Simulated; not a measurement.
Entries from a set of simulations; values are calculated unless marked as measured.

## ZnS(100) slab, H on both faces (96 atoms): cost and accuracy of settings

The cell holds 96 atoms: 24 Zn, 24 S and 48 H. Cell: a = 11.474 Å, b = 15.299 Å, c = 17.725 Å, α = 90.0°, β = 90.0°, γ = 90.0°. It derives from ZnS (zinc-blende). zinc-blende ZnS (a = 5.409 A), (100) slab of 4 atomic planes, 3 x 4 surface cells, H on the broken bonds of both faces, 12 A of vacuum; displaced by a Gaussian of 0.02 A. Regions: slab, 48 atoms (24 Zn and 24 S); hydrogen, 48 atoms (48 H). Vacuum lies along c.

- method: Kohn-Sham DFT, PBE, PAW (set soft_2), plane waves (and 1 further level or step)
- program: unnamed code
- settings of one run: cutoff 420 eV, 1×1×1 k-mesh, Fermi-Dirac occupations, smearing width 0.025 eV
- cost: 5 runs, 6 min in all on 4 threads of Arm Neoverse V2, shared host (the runs of this entry)
- notes: One k-point samples the zone, so gaps and level spacings can miss the band edges. The program’s warnings: xc potential rough in thin density. The geometry was built by rule, was displaced at random and isn’t relaxed at this level: its force components are 1.0 eV/Å r.m.s. Only the Γ point is sampled in the main run, in a cell whose shortest periodic width is 11 Å.
- free energy per atom: -1063.0513 eV/atom
- r.m.s. force component: 1.004 eV/Å
- spacing of highest filled and lowest empty level: 0.4217 eV
- wall time of the 5 DFT runs: 6 min

Tightening the reference moves its forces by 0.13 % with a cutoff of 600 eV and 24 % with the k-mesh 2×2×1, so it isn't converged in k-sampling. Of the other numerical variants, cutoff 250 eV (7.4 %) lies over 1 %. The change to dispersion D3(BJ)+ATM moves the forces by 27 meV/Å r.m.s. (2.7 %).

[Hosts, paths, dates, database ids (printed as entryN), source tags and the programs' standing remarks are cut or masked in the printed files.]
